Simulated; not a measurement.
# Simulated STM of Pb(111)-(√3×√3)R30°-O, hcp site, part 4 of 4

What would an STM show on Pb(111)-(√3×√3)R30°-O, hcp site at several biases?

Plane-wave DFT, PBE, built-in PAW (the session's first sound run).

So far, work function, upper face (eV): step 2 (relaxation, PBE) 4.45; step 3 (band densities for the images, PBE) 4.45; step 4 (another functional: hamiltonian.xc = "rpbe") 4.29; step 5 (another functional: hamiltonian.xc = "lda") 4.81.

## Step 7: The same run with other settings

Level of this step: plane-wave DFT, PBE, built-in PAW; Tersoff-Hamann images.

Another changed input: it repeats the earlier run that gave the images with scf.mixing.preconditioner to kerker and basis.ecutrho_ratio to 6; its output block differs too.

Contents of input.yaml:

```yaml
crystal:
  lattice:
    - [6.0624871134, 0.0, 0.0]
    - [3.0312435567, 5.2502678503, 0.0]
    - [0.0, 0.0, 26.3420433246]
  atoms:
    - { symbol: Pb, position: [-1.7e-09, 0.0, 0.3226780814] }
    - { symbol: Pb, position: [0.333333335, 0.3333333317, 0.3226780814] }
    - { symbol: Pb, position: [0.6666666667, 0.6666666683, 0.3226780814] }
    - { symbol: Pb, position: [0.0, 0.6666666667, 0.431169431] }
    - { symbol: Pb, position: [0.3333333333, 0.0, 0.431169431] }
    - { symbol: Pb, position: [0.6666666667, 0.3333333333, 0.431169431] }
    - { symbol: Pb, position: [0.0, 0.3333333333, 0.5406861079] }
    - { symbol: Pb, position: [0.3333333333, 0.6666666667, 0.5406861079] }
    - { symbol: Pb, position: [0.6666666667, 0.0, 0.5476731789] }
    - { symbol: Pb, position: [0.0061307073, 0.0, 0.6553449441] }
    - { symbol: Pb, position: [0.327202626, 0.3394640406, 0.6553449441] }
    - { symbol: Pb, position: [0.6666666667, 0.6605359594, 0.6553449441] }
    - { symbol: O, position: [0.6666666667, 1.0, 0.6946818493] }
kpoints:
  mp_grid: { grid: [12, 12, 1] }
hamiltonian:
  xc: pbe
scf:
  occupations: { method: fermi_dirac, width: 0.05 }
  convergence: { dr2_threshold: 1.0e-09 }
  n_extra_bands: 26
  mixing: { preconditioner: kerker }
efield:
  axis: 3
  dipole_correction: true
  ramp_position: 0.97
  ramp_width: 0.06
output:
  band_densities: [{ e_range: [-0.4, 0] }, { e_range: [0, 0.4] }]
  write_potential: true
  write_density: true
  volumetric_format: npy
basis:
  ecutrho_ratio: 6
```

The run is started by

```bash
$ dft run input.yaml --threads 4 --pin off --max-ram 6144MiB --backend cpu --events-out ev --progress --plain --runs-dir out
```

Numbers of over 12 decimals in the logs are rounded to 6 here.

The log of the run:

```text
[...]
Crystal: 13 atoms, lattice volume = 838.459 Å³
Basis set: ecut = 420 eV, 16415 PW (Γ)
Bands: 113, of which v1, the nominal top of the filled ones, is band 87 counted from 1 (86 counted from 0)
Symmetry: 6 space group operations
[...]
k-points: 19 of 144 (time reversal used)
[...]
SCF iter   1: F=—  HF=-143442.084552 eV  |F-HF|=—  |Δ(HF+E_count)|=         —  Δρ=2.58e-3  dr2=2.45e0  ethr=1.77e-3  p=-0.073 e·Å  D=-1.58e-2 V/Å  ΔV_dip=0.42 eV  dr2_dipole=1.46e0  V_vac-E_F(+/−)=4.23/3.82 eV  ⟨swp⟩=7.1  Hψ=10138  notcnv=0  defer=109
[...]
SCF iter  48: F=-143442.017010 eV  HF=-143442.017010 eV  |F-HF|=5.82e-10  |Δ(HF+E_count)|=  2.91e-11  Δρ=1.17e-7  dr2=6.34e-10  ethr=1.00e-12  p=-0.125 e·Å  D=-2.70e-2 V/Å  ΔV_dip=0.71 eV  dr2_dipole=5.87e-12  V_vac-E_F(+/−)=4.45/3.74 eV  ⟨swp⟩=4.5  Hψ=5372  notcnv=0
SCF 1 converged in 48 iterations: F = -143442.017010 eV  dr2 = 6.34e-10
[...]
SCF converged after 48 iterations
Stability not checked: this state was not tested for a lower state beside it, because the mixer in use, unlike msr1, does not test its closes by its own steps (another_mixer; see scf.mixing.algorithm and scf.lower_state_search)
an eigenvalue changed by more than its tolerance at an iteration that met the thresholds in force, so the SCF went on 2 times, its first undamped step at iteration 44: the last check found none over its tolerance
Free energy (F): -143442.017010 eV
[...]
Internal energy: -143441.966805 eV  (E = F + TS)
E sigma→0 (E₀):  -143441.991908 eV
Entropy (-TS):   -0.050205 eV (-3.862 meV/atom)
Fermi energy:    2.547282 eV
Dipole field:    D = -0.026989 V/Å  (p = -0.125058 e·Å, saw-weighted, corrected)
Work function:   Φ+ = 4.4506 eV   Φ− = 3.7397 eV
[...]
--- Band table (eV; the first three rows and the last of 19) ---
  k-point 0: bands = [... 83 lower, 1.0403, 1.1973, 1.3850, 1.3850, 1.7736, 1.7736, 1.8943, 2.1222, ... 22 higher]
  k-point 1: bands = [... 83 lower, 1.0610, 1.1292, 1.2392, 1.5083, 1.7361, 2.0132, 2.2943, 2.5651, ... 22 higher]
  k-point 2: bands = [... 83 lower, 1.3382, 1.4610, 1.5094, 1.8025, 2.2369, 2.4804, 2.6723, 2.9856, ... 22 higher]
  k-point 18: bands = [... 83 lower, 1.4208, 1.7601, 2.2882, 2.2882, 2.3878, 2.9478, 2.9478, 3.2063, ... 22 higher]
--- Band densities, each state counted as filled ---
  window                                       electrons  max residual (eV)  cut levels
  e_range: [-0.4, 0]                            2.375000             6.1e-7           0
  e_range: [0, 0.4]                             2.597222             2.9e-6           0
```

It took 2.7 min on 4 threads of Arm Neoverse V2, shared host; peak memory 3.3 GiB; 11 min of CPU time.

Numbers from this step:

```
energy at zero smearing        : -143441.9919 eV
work function, upper face      : 4.451 eV
work function, lower face      : 3.740 eV
dipole along the normal        : -0.1251 e·Å
decay constant at -0.4 V       : 1.217 Å⁻¹
decay constant at +0.4 V       : 1.167 Å⁻¹
step between the vacuum levels : 0.7110 eV
```

Tip height over the top atom over a1 and a2. Constant current at the density 9.344e-06 e/Å^3, sample bias -0.4 V.

Values in Å, 12 rows by 16 columns, each cell a mean:
```
3.00 2.95 2.91 2.89 2.90 2.93 2.98 3.07 3.14 3.22 3.26 3.27 3.26 3.21 3.15 3.07
3.01 2.95 2.90 2.87 2.87 2.88 2.92 2.98 3.06 3.13 3.19 3.22 3.22 3.20 3.14 3.08
2.99 2.94 2.89 2.85 2.83 2.83 2.86 2.91 2.97 3.03 3.09 3.13 3.14 3.13 3.10 3.06
2.96 2.93 2.89 2.85 2.82 2.81 2.82 2.86 2.90 2.95 2.99 3.03 3.04 3.04 3.03 3.00
2.93 2.91 2.89 2.87 2.84 2.82 2.82 2.84 2.87 2.90 2.93 2.95 2.96 2.96 2.95 2.94
2.88 2.89 2.90 2.89 2.88 2.87 2.86 2.86 2.87 2.89 2.90 2.91 2.91 2.90 2.88 2.88
2.84 2.86 2.89 2.91 2.92 2.92 2.92 2.91 2.91 2.91 2.91 2.90 2.88 2.86 2.84 2.83
2.81 2.83 2.87 2.91 2.94 2.97 2.99 3.00 2.99 2.98 2.96 2.93 2.90 2.87 2.84 2.81
2.82 2.82 2.85 2.89 2.95 3.00 3.05 3.08 3.09 3.08 3.06 3.02 2.97 2.92 2.87 2.84
2.86 2.85 2.86 2.89 2.94 3.01 3.08 3.14 3.17 3.18 3.17 3.13 3.07 3.01 2.94 2.90
2.92 2.89 2.88 2.89 2.93 3.00 3.07 3.16 3.21 3.25 3.25 3.22 3.17 3.11 3.03 2.97
2.96 2.93 2.90 2.90 2.92 2.97 3.04 3.13 3.20 3.26 3.28 3.28 3.24 3.18 3.10 3.03
```
Columns: a1 from 0 to 0.96; rows upwards: a2 from 0 to 0.96.

Tip height over the top atom over a1 and a2. Constant current at the density 1.225e-05 e/Å^3, sample bias +0.4 V.

Ten even steps from '_' (2.91 Å) to '@' (3.18 Å):
```
--::::::......::::::--==++##%%@@@@@@@@@@%%##**++==
--::::..........::::----++**##%%%%@@@@@@%%##**++==
--::::..............::--==++**##%%%%%%%%%%##**++==
--::::................::--==++****##########**++==
--::::....________......::--====++**********++++==
--::::....__________....::::----==++++++++++++====
--::::....____________....::::----==============--
::::::....______________....::::::----------------
::::::......______________....::::::::::------::::
::::::......______________......::::::::::::::::::
................__________......::::::::..........
..................______..........................
............................................______
____......::::::::..........................______
______......::::::::::::::::::::::::......________
________....::::::::::------::::::::::......______
________....::::::----------------::::::....______
________....::::----==============----::::....____
________....::::----==++++++++++++====--::::....__
________......::--====++**********++++==--::::....
..............::--==++****##########**++==--::::..
..............::--==++**##%%%%%%%%%%##**++==--::::
::..........::::----++**##%%%%@@@@@@%%##**++==--::
::::::......::::::--==++##%%@@@@@@@@@@%%##**++==--
::::::::....::::::--==++**##%%@@@@@@@@@@%%**++==--
```
Columns: a1 from 0 to 0.96; rows upwards: a2 from 0 to 0.96.

```
                                    quantity  this run  earlier run  difference
              work function, upper face (eV)     4.451        4.451     -6.8e-5
              work function, lower face (eV)     3.740        3.740      9.5e-5
               dipole along the normal (e·Å)   -0.1251      -0.1251      3.0e-5
              decay constant at -0.4 V (Å⁻¹)     1.217        1.217     -1.6e-4
corrugation at -0.4 V, setpoint from 3 Å (Å)    0.4855       0.4835      0.0020
              decay constant at +0.4 V (Å⁻¹)     1.167        1.167     -1.7e-4
corrugation at +0.4 V, setpoint from 3 Å (Å)    0.2680       0.2659      0.0021
```

Nothing in the table moves by 0.01 in its unit (for the dipole 0.5 % and 5e-5 e·Å). The run took 48 SCF cycles against 9.

## Step 8: Results

| Property | Result |
| --- | --- |
| work function | 4.45 eV |
| filled states, sample bias -0.05 V, setpoint the mean density at 3 Å | corrugation 0.29 Å, highest 2.0 Å off the nearest upper atom (Pb) |
| filled states, sample bias -0.05 V, setpoint the mean density at 4.5 Å | corrugation 0.20 Å, highest 2.0 Å off the nearest upper atom (Pb) |
| filled states, sample bias -0.4 V, setpoint the mean density at 3 Å | corrugation 0.48 Å, highest over O |
| filled states, sample bias -0.4 V, setpoint the mean density at 4.5 Å | corrugation 0.38 Å, highest over O |
| filled states, sample bias -1.2 V, setpoint the mean density at 3 Å | corrugation 0.28 Å, highest over O |
| filled states, sample bias -1.2 V, setpoint the mean density at 4.5 Å | corrugation 0.14 Å, highest over O |
| empty states, sample bias +0.05 V, setpoint the mean density at 3 Å | corrugation 0.16 Å, highest 2.0 Å off the nearest upper atom (Pb) |
| empty states, sample bias +0.05 V, setpoint the mean density at 4.5 Å | corrugation 0.12 Å, highest 2.0 Å off the nearest upper atom (Pb) |
| empty states, sample bias +0.4 V, setpoint the mean density at 3 Å | corrugation 0.27 Å, highest over O |
| empty states, sample bias +0.4 V, setpoint the mean density at 4.5 Å | corrugation 0.20 Å, highest over O |
| empty states, sample bias +1.2 V, setpoint the mean density at 3 Å | corrugation 0.44 Å, highest 2.0 Å off the nearest upper atom (Pb) |
| empty states, sample bias +1.2 V, setpoint the mean density at 4.5 Å | corrugation 0.33 Å, highest 2.0 Å off the nearest upper atom (Pb) |

**Reading.** The bright spots lie over a site between the upper atoms or, by bias and height, over O in the filled states and over a site between the upper atoms or, by bias and height, over O in the empty states, with corrugations from 0.12 to 0.48 Å. Between 3 and 5 Å the density falls as exp(−2κz) with κ from 1.01 to 1.27 Å⁻¹, so the current drops by a factor of 7.6 to 13 per ångström. Windows of 0.1 eV or less hold few states of the mesh, so their images are sensitive to sampling. The Tersoff-Hamann model takes an s-wave tip and leaves out forces between tip and sample. The in-plane cell was held at the value typed in, not relaxed. Spin-orbit coupling is left out, which matters for the bands of elements this heavy.

[Logs are printed without paths, hosts, clocks, repeated set-up lines and the standing remarks that a program may print on its own settings, such as how far it seeks lower states.]

[Hosts, paths, dates, database ids (printed as entryN), source tags and the programs' standing remarks are cut or masked in the printed files.]
